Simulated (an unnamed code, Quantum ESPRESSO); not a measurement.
# Work function of Ta(100), 5 layers, one monolayer of P on bridge sites, part 4 of 6

Aim: the work function of each face of Ta(100), 5 layers, one monolayer of P on bridge sites, and how it moves with functional, pseudopotentials and boundary condition.

Quantum ESPRESSO 7.5; plane-wave DFT, PBE, GBRV ultrasoft pseudopotentials; geometry and cross-check by the unnamed code with PAW datasets.

So far. Step 6 (Valence density): The density integrates to 70.000 electrons, as the 70 of the input ask. Step 7 (Projections on atomic orbitals): The atomic orbitals miss 0.1 % of the occupied states; for empty states the projections can miss much more.

### 8. Ground state: open boundaries by the effective screening medium

Open boundaries by another road: assume_isolated = 'esm' with bc1, the slab centred on z = 0.

The input, esm.in:

```
&control
  prefix = 'esm'
  outdir = './out'
  pseudo_dir = './pseudo'
  calculation = 'scf'
  tprnfor = .true.
/
&system
  ibrav = 0
  nat = 6
  ntyp = 2
  ecutwfc = 40
  ecutrho = 200
  occupations = 'smearing'
  smearing = 'mv'
  degauss = 0.02
  assume_isolated = 'esm'
  esm_bc = 'bc1'
/
&electrons
  conv_thr = 1e-07
  mixing_beta = 0.4
  electron_maxstep = 120
  mixing_mode = 'local-TF'
/
ATOMIC_SPECIES
  Ta  180.9479  ta_pbe_v1.uspp.F.UPF
  P   30.9738  p_pbe_v1.5.uspp.F.UPF
CELL_PARAMETERS angstrom
  3.31000000000000 0.00000000000000 0.00000000000000
  0.00000000000000 3.31000000000000 0.00000000000000
  0.00000000000000 0.00000000000000 25.62000000000000
ATOMIC_POSITIONS crystal
  Ta  0.000000000000 0.000000000000 -0.163722516230
  Ta  0.500000000000 0.500000000000 -0.099124545830
  Ta  0.000000000000 0.000000000000 -0.034526575530
  Ta  0.500000000000 0.500000000000 0.031262233076
  Ta  0.000000000000 0.000000000000 0.095748389401
  P   0.500000000000 0.000000000000 0.163722516230
K_POINTS automatic
  8 8 1 0 0 0
```

Started as:

```bash
$ OMP_NUM_THREADS=1 mpirun -n 4 pw.x -nk 4 -in esm.in > esm.out
```

The log of the run:

```text
[banner, memory and clock lines left out]
Program PWSCF v.7.5 starts
[citation notice left out]

[...]
Message from routine setup:
[...]
bravais-lattice index     =            0
     lattice parameter (alat)  =       6.2550  a.u.
     unit-cell volume          =    1894.2257 (a.u.)^3
     number of atoms/cell      =            6
     number of atomic types    =            2
     number of electrons       =        70.00
     number of Kohn-Sham states=           42
     kinetic-energy cutoff     =      40.0000  Ry
     charge density cutoff     =     200.0000  Ry
     scf convergence threshold =      1.0E-07
     mixing beta               =       0.4000
     number of iterations used =            8  local-TF  mixing
     Exchange-correlation=  SLA  PW   PBX  PBC
                           (   1   4   3   4   0   0   0)

     Effective Screening Medium Method
     Boundary Conditions: Vacuum-Slab-Vacuum
     total charge in unit cell        =   0.0000
     grid points for fit at edges     =        4

[...]
PseudoPot. # 1 for Ta read from file:
     ./pseudo/ta_pbe_v1.uspp.F.UPF
     Pseudo is Ultrasoft + core correction, Zval = 13.0
     Generated by new atomic code, or converted to UPF format
     Using radial grid of  921 points,  7 beta functions with:
                l(1) =   0
                l(2) =   0
                l(3) =   1
                l(4) =   1
                l(5) =   2
                l(6) =   2
                l(7) =   3
     Q(r) pseudized with  6 coefficients,  rinner =    1.300   1.300   1.300
                                                       1.300   1.300   1.300
                                                       1.300

     PseudoPot. # 2 for P  read from file:
     ./pseudo/p_pbe_v1.5.uspp.F.UPF
     Pseudo is Ultrasoft + core correction, Zval =  5.0
     Generated by new atomic code, or converted to UPF format
     Using radial grid of  903 points,  6 beta functions with:
                l(1) =   0
                l(2) =   0
                l(3) =   1
                l(4) =   1
                l(5) =   2
                l(6) =   2
     Q(r) pseudized with  8 coefficients,  rinner =    1.300   1.300   1.300
                                                       1.300   1.300

     atomic species   valence    mass     pseudopotential
     Ta               13.00   180.94790     Ta( 1.00)
     P                 5.00    30.97380     P ( 1.00)

      4 Sym. Ops. (no inversion) found

[...]
number of k points=    25  Marzari-Vanderbilt smearing, width (Ry)=  0.0200
[...]
Dense  grid:    90381 G-vectors     FFT dimensions: (  30,  30, 225)

     Smooth grid:    64803 G-vectors     FFT dimensions: (  25,  25, 200)

     Initial potential from superposition of free atoms

     starting charge      69.9943, renormalised to      70.0000

     negative rho (up, down):  4.710E-01 0.000E+00
     Starting wfcs are   69 randomized atomic wfcs

     Self-consistent Calculation

     iteration #  1     ecut=    40.00 Ry     beta= 0.40
     Davidson diagonalization with overlap
     ethr =  1.00E-02,  avg # of iterations =  1.3

     negative rho (up, down):  4.758E-01 0.000E+00

     total energy              =    -724.61314867 Ry
     estimated scf accuracy    <       3.54955084 Ry

     iteration #  2     ecut=    40.00 Ry     beta= 0.40
[...]
negative rho (up, down):  4.891E-01 0.000E+00

[...]
total energy              =    -724.38080569 Ry
     estimated scf accuracy    <       1.91385846 Ry

     iteration #  3     ecut=    40.00 Ry     beta= 0.40
[...]
negative rho (up, down):  4.869E-01 0.000E+00

[...]
total energy              =    -724.59167737 Ry
     estimated scf accuracy    <       1.64860625 Ry

     iteration #  4     ecut=    40.00 Ry     beta= 0.40
[...]
negative rho (up, down):  4.897E-01 0.000E+00

[...]
total energy              =    -724.61133506 Ry
     estimated scf accuracy    <       0.65120905 Ry

     iteration #  5     ecut=    40.00 Ry     beta= 0.40
[...]
negative rho (up, down):  4.875E-01 0.000E+00

[...]
total energy              =    -724.57473538 Ry
     estimated scf accuracy    <       0.96635969 Ry

     iteration #  6     ecut=    40.00 Ry     beta= 0.40
[...]
negative rho (up, down):  4.868E-01 0.000E+00

[...]
total energy              =    -724.64819174 Ry
     estimated scf accuracy    <       0.30619858 Ry

[...]
iteration # 45     ecut=    40.00 Ry     beta= 0.40
[...]
negative rho (up, down):  4.906E-01 0.000E+00

[...]
total energy              =    -724.69485256 Ry
     estimated scf accuracy    <       0.00000085 Ry

     iteration # 46     ecut=    40.00 Ry     beta= 0.40
[...]
negative rho (up, down):  4.906E-01 0.000E+00

[...]
total energy              =    -724.69486284 Ry
     estimated scf accuracy    <       0.00000022 Ry

     iteration # 47     ecut=    40.00 Ry     beta= 0.40
[...]
negative rho (up, down):  4.906E-01 0.000E+00

[...]
total energy              =    -724.69485473 Ry
     estimated scf accuracy    <       0.00000015 Ry

     iteration # 48     ecut=    40.00 Ry     beta= 0.40
[...]
negative rho (up, down):  4.906E-01 0.000E+00

[...]
End of self-consistent calculation

          k = 0.0000 0.0000 0.0000 (  8049 PWs)   bands (ev):

   -72.9068 -72.1159 -71.9483 -71.8946 -71.8103 -39.4318 -39.2586 -39.2547
   -38.7552 -38.7372 -38.6679 -38.6228 -38.4978 -38.4758 -38.3872 -38.2356
   -38.2119 -38.0716 -37.9921 -37.9758 -15.2693 -11.9625 -10.4282  -8.8222
    -8.2387  -8.1197  -7.8604  -7.4254  -6.1085  -5.7830  -4.7469  -4.6022
    -4.4597  -4.1163  -4.1135  -3.8166  -3.8021  -3.7337  -3.6000  -3.0193
    -2.8248  -2.6700

          k = 0.0000 0.1250 0.0000 (  8071 PWs)   bands (ev):

   -72.9055 -72.1132 -71.9433 -71.8945 -71.8142 -39.4355 -39.2901 -39.2504
   -38.8035 -38.7649 -38.6480 -38.6145 -38.5410 -38.4641 -38.3507 -38.2602
   -38.2191 -38.0453 -38.0102 -37.9979 -15.1344 -11.6510 -10.1974  -8.7175
    -8.0882  -7.8737  -7.8264  -7.1508  -6.0827  -5.7910  -5.1656  -4.8234
    -4.5722  -4.4718  -4.3564  -4.3078  -3.8408  -3.7014  -3.3155  -3.2139
    -2.5719  -2.4839

[...]
the Fermi energy is    -4.6014 ev

!    total energy              =    -724.69482553 Ry
     estimated scf accuracy    <       0.00000006 Ry
     smearing contrib. (-TS)   =      -0.00037536 Ry
     internal energy E=F+TS    =    -724.69445017 Ry

     The total energy is F=E-TS. E is the sum of the following terms:
     one-electron contribution =    8998.73716199 Ry
     hartree contribution      =   -4522.75448878 Ry
     xc contribution           =    -216.77497807 Ry
     ewald contribution        =   -4983.90214531 Ry

     convergence has been achieved in  48 iterations

     negative rho (up, down):  4.906E-01 0.000E+00

     Forces acting on atoms (cartesian axes, Ry/au):

     atom    1 type  1   force =     0.00000000    0.00000000    0.05123456
     atom    2 type  1   force =     0.00000000    0.00000000   -0.05364127
     atom    3 type  1   force =     0.00000000    0.00000000    0.00214736
     atom    4 type  1   force =     0.00000000    0.00000000    0.00230823
     atom    5 type  1   force =     0.00000000    0.00000000   -0.00012512
     atom    6 type  2   force =     0.00000000    0.00000000   -0.00151437

     Total force =     0.074260     Total SCF correction =     0.001310

[...]
```

This step gave:

* free energy: -9859.9754 eV
* Fermi energy: -4.601 eV
* vacuum line at the lower end of the cell, over the Fermi level: 3.971 eV
* vacuum line at the upper end of the cell, over the Fermi level: 5.232 eV

Electrostatic potential energy of an electron; zero at the Fermi level. Potential energy, planar mean against z:

```
z (Å)  potential energy, planar mean (eV)
-12.5                                3.97
-12.0                                3.97
-11.5                                3.97
-11.0                                3.97
-10.5                                3.97
-10.0                                3.97
 -9.5                                3.97
 -9.0                                3.97
 -8.5                                3.97
 -8.0                                3.96
 -7.5                                3.93
 -7.0                                3.85
 -6.5                                3.63
 -6.0                                3.02
 -5.5                                1.31
 -5.0                               -2.76
 -4.5                               -5.16
 -4.0                               -5.48
 -3.5                               -6.14
 -3.0                               -5.44
 -2.5                               -4.88
 -2.0                               -5.74
 -1.5                               -5.85
 -1.0                               -4.91
 -0.5                               -5.25
  0.0                               -5.81
  0.5                               -5.08
  1.0                               -4.97
  1.5                               -6.05
  2.0                               -5.96
  2.5                               -5.20
  3.0                               -4.24
  3.5                               -3.05
  4.0                               -8.85
  4.5                               -6.70
  5.0                                1.53
  5.5                                4.34
  6.0                                5.03
  6.5                                5.19
  7.0                                5.22
  7.5                                5.23
  8.0                                5.23
  8.5                                5.23
  9.0                                5.23
  9.5                                5.23
 10.0                                5.23
 10.5                                5.23
 11.0                                5.23
 11.5                                5.23
 12.0                                5.23
 12.5                                5.23
```

The vacuum levels are read from the outermost 0.7 Å of the cell on either side.

The run needed 48 iterations to bring the estimated error under 1e-07 Ry; the largest force on any atom, held or free, is 1.38 eV/Å.

The upper level is 5.232 eV against 5.219 eV from the periodic run.

### 9. Self-consistent run: revPBE, GBRV ultrasoft

The geometry stays; functional or pseudopotentials change.

Level of this step: plane-wave DFT, revPBE, GBRV ultrasoft pseudopotentials made under PBE (Quantum ESPRESSO 7.5). input_dft overrides the functional of the files.

gbrv-revpbe.in is the input of step 8 with these lines changed:

```diff
@@ -1,3 +1,3 @@
 &control
-  prefix = 'esm'
+  prefix = 'gbrv-revpbe'
   outdir = './out'
@@ -13,2 +13,3 @@
   ecutrho = 200
+  input_dft = 'revpbe'
   occupations = 'smearing'
```

Started as:

```bash
$ OMP_NUM_THREADS=1 mpirun -n 4 pw.x -nk 4 -in gbrv-revpbe.in > gbrv-revpbe.out
```

The log of the run:

```text
[banner, memory and clock lines left out]
Program PWSCF v.7.5 starts
[citation notice left out]

[...]
Message from routine setup:
[...]
bravais-lattice index     =            0
     lattice parameter (alat)  =       6.2550  a.u.
     unit-cell volume          =    1894.2257 (a.u.)^3
     number of atoms/cell      =            6
     number of atomic types    =            2
     number of electrons       =        70.00
     number of Kohn-Sham states=           42
     kinetic-energy cutoff     =      40.0000  Ry
     charge density cutoff     =     200.0000  Ry
     scf convergence threshold =      1.0E-07
     mixing beta               =       0.4000
     number of iterations used =            8  local-TF  mixing
     Exchange-correlation= REVPBE
                           (   1   4   4   4   0   0   0)

     Effective Screening Medium Method
     Boundary Conditions: Vacuum-Slab-Vacuum
     total charge in unit cell        =   0.0000
     grid points for fit at edges     =        4

[...]
PseudoPot. # 1 for Ta read from file:
     ./pseudo/ta_pbe_v1.uspp.F.UPF
     Pseudo is Ultrasoft + core correction, Zval = 13.0
     Generated by new atomic code, or converted to UPF format
     Using radial grid of  921 points,  7 beta functions with:
                l(1) =   0
                l(2) =   0
                l(3) =   1
                l(4) =   1
                l(5) =   2
                l(6) =   2
                l(7) =   3
     Q(r) pseudized with  6 coefficients,  rinner =    1.300   1.300   1.300
                                                       1.300   1.300   1.300
                                                       1.300

     PseudoPot. # 2 for P  read from file:
     ./pseudo/p_pbe_v1.5.uspp.F.UPF
     Pseudo is Ultrasoft + core correction, Zval =  5.0
     Generated by new atomic code, or converted to UPF format
     Using radial grid of  903 points,  6 beta functions with:
                l(1) =   0
                l(2) =   0
                l(3) =   1
                l(4) =   1
                l(5) =   2
                l(6) =   2
     Q(r) pseudized with  8 coefficients,  rinner =    1.300   1.300   1.300
                                                       1.300   1.300

     atomic species   valence    mass     pseudopotential
     Ta               13.00   180.94790     Ta( 1.00)
     P                 5.00    30.97380     P ( 1.00)

      4 Sym. Ops. (no inversion) found

[...]
number of k points=    25  Marzari-Vanderbilt smearing, width (Ry)=  0.0200
[...]
Dense  grid:    90381 G-vectors     FFT dimensions: (  30,  30, 225)

     Smooth grid:    64803 G-vectors     FFT dimensions: (  25,  25, 200)

     Initial potential from superposition of free atoms

     starting charge      69.9943, renormalised to      70.0000

     negative rho (up, down):  4.710E-01 0.000E+00
     Starting wfcs are   69 randomized atomic wfcs

     Self-consistent Calculation

     iteration #  1     ecut=    40.00 Ry     beta= 0.40
     Davidson diagonalization with overlap
     ethr =  1.00E-02,  avg # of iterations =  1.3

     negative rho (up, down):  4.764E-01 0.000E+00

     total energy              =    -724.82865763 Ry
     estimated scf accuracy    <       3.51757912 Ry

     iteration #  2     ecut=    40.00 Ry     beta= 0.40
[...]
negative rho (up, down):  4.905E-01 0.000E+00

[...]
total energy              =    -724.59911290 Ry
     estimated scf accuracy    <       1.90242524 Ry

     iteration #  3     ecut=    40.00 Ry     beta= 0.40
[...]
negative rho (up, down):  4.882E-01 0.000E+00

[...]
total energy              =    -724.80845941 Ry
     estimated scf accuracy    <       1.63916653 Ry

     iteration #  4     ecut=    40.00 Ry     beta= 0.40
[...]
negative rho (up, down):  4.913E-01 0.000E+00

[...]
total energy              =    -724.82870126 Ry
     estimated scf accuracy    <       0.63785390 Ry

     iteration #  5     ecut=    40.00 Ry     beta= 0.40
[...]
negative rho (up, down):  4.893E-01 0.000E+00

[...]
total energy              =    -724.79989957 Ry
     estimated scf accuracy    <       0.99891169 Ry

     iteration #  6     ecut=    40.00 Ry     beta= 0.40
[...]
negative rho (up, down):  4.878E-01 0.000E+00

[...]
total energy              =    -724.86954707 Ry
     estimated scf accuracy    <       0.22893174 Ry

[...]
iteration # 36     ecut=    40.00 Ry     beta= 0.40
[...]
c_bands:  1 eigenvalues not converged
[...]
negative rho (up, down):  4.920E-01 0.000E+00

[...]
total energy              =    -724.91362153 Ry
     estimated scf accuracy    <       0.00000096 Ry

     iteration # 37     ecut=    40.00 Ry     beta= 0.40
[...]
negative rho (up, down):  4.921E-01 0.000E+00

[...]
total energy              =    -724.91355454 Ry
     estimated scf accuracy    <       0.00000066 Ry

     iteration # 38     ecut=    40.00 Ry     beta= 0.40
[...]
negative rho (up, down):  4.921E-01 0.000E+00

[...]
total energy              =    -724.91353321 Ry
     estimated scf accuracy    <       0.00000016 Ry

     iteration # 39     ecut=    40.00 Ry     beta= 0.40
[...]
negative rho (up, down):  4.921E-01 0.000E+00

[...]
End of self-consistent calculation

          k = 0.0000 0.0000 0.0000 (  8049 PWs)   bands (ev):

   -72.8960 -72.1023 -71.9276 -71.8752 -71.7898 -39.4043 -39.2272 -39.2236
   -38.7148 -38.7035 -38.6287 -38.5804 -38.4570 -38.4345 -38.3478 -38.1967
   -38.1724 -38.0322 -37.9523 -37.9360 -15.1882 -11.8810 -10.3494  -8.7407
    -8.1488  -8.0292  -7.7782  -7.3363  -6.0163  -5.7035  -4.6546  -4.5091
    -4.3719  -4.0215  -4.0189  -3.7275  -3.7114  -3.6364  -3.5003  -2.9239
    -2.7410  -2.5841

          k = 0.0000 0.1250 0.0000 (  8071 PWs)   bands (ev):

   -72.8947 -72.0996 -71.9226 -71.8751 -71.7937 -39.4079 -39.2586 -39.2192
   -38.7676 -38.7247 -38.6090 -38.5740 -38.4996 -38.4227 -38.3121 -38.2209
   -38.1795 -38.0061 -37.9703 -37.9579 -15.0537 -11.5700 -10.1187  -8.6352
    -7.9993  -7.7837  -7.7422  -7.0645  -5.9920  -5.7108  -5.0756  -4.7330
    -4.4823  -4.3779  -4.2614  -4.2136  -3.7495  -3.6074  -3.2255  -3.1207
    -2.4790  -2.3900

[...]
the Fermi energy is    -4.5158 ev

!    total energy              =    -724.91351851 Ry
     estimated scf accuracy    <       0.00000002 Ry
     smearing contrib. (-TS)   =      -0.00024557 Ry
     internal energy E=F+TS    =    -724.91327294 Ry

     The total energy is F=E-TS. E is the sum of the following terms:
     one-electron contribution =    8998.56772865 Ry
     hartree contribution      =   -4522.54865362 Ry
     xc contribution           =    -217.03020266 Ry
     ewald contribution        =   -4983.90214531 Ry

     convergence has been achieved in  39 iterations

     negative rho (up, down):  4.921E-01 0.000E+00

     Forces acting on atoms (cartesian axes, Ry/au):

     atom    1 type  1   force =     0.00000000    0.00000000    0.04507566
     atom    2 type  1   force =     0.00000000    0.00000000   -0.05407179
     atom    3 type  1   force =     0.00000000    0.00000000    0.00229388
     atom    4 type  1   force =     0.00000000    0.00000000    0.00185424
     atom    5 type  1   force =     0.00000000    0.00000000    0.00302990
     atom    6 type  2   force =     0.00000000    0.00000000    0.00186778

     Total force =     0.070547     Total SCF correction =     0.000621

[...]
```

Read from the output:

* free energy: -9862.9509 eV
* Fermi energy: -4.516 eV
* vacuum line at the lower end of the cell, over the Fermi level: 3.873 eV
* vacuum line at the upper end of the cell, over the Fermi level: 5.159 eV

The potential energy, planar mean oscillates, so the rows of the table below give means over windows of 1.71 Å about each position, cut where the curve ends. Its maxima inside the range that stand out by 2 % of the span (Å: eV): -2.6: -4.92, -0.9: -4.87, 0.8: -4.82, 3.4: -2.87. Its minima: -3.4: -6.23, -1.7: -6.20, 0.0: -5.87, 1.7: -6.35, 4.2: -9.81.

Electrostatic potential energy of an electron; zero at the Fermi level. The potential energy, planar mean by z; means over each step:

z (Å), potential energy, planar mean (eV) and a bar from the least value:
```
   -11.89       3.87 ##########################
   -10.18       3.87 ##########################
    -8.47       3.86 ##########################
    -6.76       3.55 ##########################
    -5.05      -1.89 ###########
    -3.34      -5.63 
    -1.63      -5.51 #
     0.08      -5.34 #
     1.79      -5.72 
     3.50      -5.63 
     5.21       1.11 ###################
     6.92       5.13 ##############################
     8.63       5.16 ##############################
    10.34       5.16 ##############################
    12.05       5.16 ##############################
```

The upper face goes from 5.232 eV (PBE, GBRV) to 5.159 eV, a change of -0.073 eV.

(Part 4 of 6 ends here.)

[Logs are printed without paths, hosts, clocks, repeated set-up lines and the standing remarks that a program may print on its own settings, such as how far it seeks lower states.]

[Hosts, paths, dates, database ids (printed as entryN), source tags and the programs' standing remarks are cut or masked in the printed files.]

[Maps of the electrostatic potential energy from the unnamed code leave out the sawtooth potential of an applied field or a dipole correction, so their vacuum need not be flat; planar profiles and work functions include it.]
